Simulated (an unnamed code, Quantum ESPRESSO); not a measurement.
# 2H-MoSe2, 1 layer, rectangular cell: the energy at a withheld member of a series

How the rows were computed: Quantum ESPRESSO 7.5, PBE, GBRV ultrasoft. Cell and atoms are first relaxed; each strained cell is then held, the other axis too, and the atoms relax in it. A periodic run with 15 Å of vacuum in the starting cell gives the vacuum levels, and bands follow along a path. The series steps strain along the second axis. Energies count from the lowest.

| strain along the second axis | energy (eV) |
| --- | --- |
| -4 % | 0.1147 |
| -3 % | 0.0631 |
| -2 % | 0.0275 |
| -1 % | 0.0067 |
| 0 % | 0.0000 |
| 1 % | 0.0061 |
| 2 % | 0.0245 |
| 4 % | 0.0947 |

**Question.** What is the energy at 3 %?

**Worked estimate.** The rows at 2 % and 4 % give a slope of (0.0947 − (0.0245))/(4 − (2)) = 0.0351, so a straight line gives 0.0596 eV. A parabola through these and the row at 1 % gives 0.0540 eV.

What the calculation gave: 0.0542 eV. The line misses by +0.0054 and the parabola by −0.0002 eV. The parabola does better.

**Limits.** Semilocal gaps are too small; the 1×1 cell can't ripple over many cells under compression as a free sheet would. No spin-orbit coupling.

Wall times in the study that this comes from, which may hold more runs than are used here (PBE, MoSe2, 6 atoms), all on 4 MPI ranks of Arm Neoverse V1, shared host:

| program | run | k-mesh | cutoff | runs | wall time |
| --- | --- | --- | --- | --- | --- |
| Quantum ESPRESSO's pw.x | relaxation of atoms | 10×6×1 | 50 Ry | 9 | 99 s to 7.7 min each |
| Quantum ESPRESSO's pw.x | SCF | 10×6×1 | 40 Ry | 9 | 62 to 72 s each |
| Quantum ESPRESSO's pp.x | post-processing | – | – | 9 | 1.1 to 1.2 s each |
| Quantum ESPRESSO's pw.x | bands at fixed density | – | 40 Ry | 9 | 1.9 to 2 min each |

Each time is that of one step. Some steps read the files of earlier runs, which need not all be listed here.
